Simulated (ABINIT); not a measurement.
Computed results, one entry a study. Some values are withheld and marked by numbers in brackets.

```cif
data_licdh3
_symmetry_space_group_name_H-M 'Pm-3m'
_symmetry_Int_Tables_number 221
_cell_length_a 3.8721
_cell_length_b 3.8721
_cell_length_c 3.8721
_cell_angle_alpha 90.000
_cell_angle_beta 90.000
_cell_angle_gamma 90.000
_cell_volume 58.06
loop_
_atom_site_label
_atom_site_type_symbol
_atom_site_symmetry_multiplicity
_atom_site_Wyckoff_symbol
_atom_site_fract_x
_atom_site_fract_y
_atom_site_fract_z
_atom_site_occupancy
Li1 Li 1 a 0.00000 0.00000 0.00000 1
Cd1 Cd 1 b 0.50000 0.50000 0.50000 1
H1 H 3 c 0.50000 0.50000 0.00000 1
_calc_subject 'LiCdH3 (Pm-3m): zone-centre phonons'
_calc_method 'DFT PBEsol, scalar-relativistic, plane waves, PseudoDojo norm-conserving pseudopotentials'
_calc_program 'ABINIT 10.8.3'
_calc_settings_of_one_run 'cutoff 57 Ha, 6×6×6 k-mesh, ecutsm 3 Ha, nonlocal form spherical harmonics, methfessel-paxton occupations, smearing width 0.01 Ha, q point (0, 0, 0), tolvrs 1.00e-10'
_calc_notes 'The structure was built from a prototype and need not be the compound’s stable phase. In a metal the frequencies hang on the k mesh and the smearing, most of all near Kohn anomalies.'
_calc_space_group_after_relaxation 'Pm-3m'
_calc_volume_per_atom '11.6 Å³'
_calc_highest_optical_zone_centre_mode_no_lo_to_term '1345 cm⁻¹'
_calc_lowest_optical_zone_centre_mode '[1]'
_calc_imaginary_optical_modes_at_the_zone_centre_no_q_mesh_in_this_session 'yes'
```

Fill in the bracketed values.

[1] lowest optical zone-centre mode (LiCdH3): -299.4 cm⁻¹. At the PBEsol level the optical modes of LiCdH3 (Pm-3m) at the zone centre run from 299i to 1345 cm⁻¹, so the structure is a saddle point, with 3 modes beyond 10i cm⁻¹ there.

Measured cost of this study's runs, whether or not they are used above (ABINIT, PBEsol, LiCdH3, 5 atoms), on shared hosts:

| run | k-mesh | cutoff | hardware | runs | wall time |
| --- | --- | --- | --- | --- | --- |
| single point | 4×4×4 | 57 Ha | 4 MPI ranks of Arm Neoverse V2 | 1 | 32 s |
| relax cell and atoms | 4×4×4 | 45.6 Ha | 4 MPI ranks of Arm Neoverse V2 | 2 | 21 s to 3.4 min each |
| relax cell and atoms | 6×6×6 | 57 Ha | 4 MPI ranks of Arm Neoverse V2 | 1 | 2.4 min |
| single point | 6×6×6 | 57 Ha | 4 MPI ranks of Arm Neoverse V2 | 1 | 38 s |
| zone-centre linear response | 6×6×6 | 57 Ha | 4 MPI ranks of Arm Neoverse V2 | 1 | 3.9 min |
| zone-centre analysis | 6×6×6 | 57 Ha | 1 thread of Arm Neoverse V2 | 2 | 0.52 to 0.57 s each |

Each time is that of one step. Some steps read the files of earlier runs, which need not all be listed here.

[Host names and launcher messages were left out of these logs when they were recorded.]

[Logs are printed without paths, hosts, clocks, repeated set-up lines and the standing remarks that a program may print on its own settings, such as how far it seeks lower states.]

[Hosts, paths, dates, database ids (printed as entryN), source tags and the programs' standing remarks are cut or masked in the printed files.]
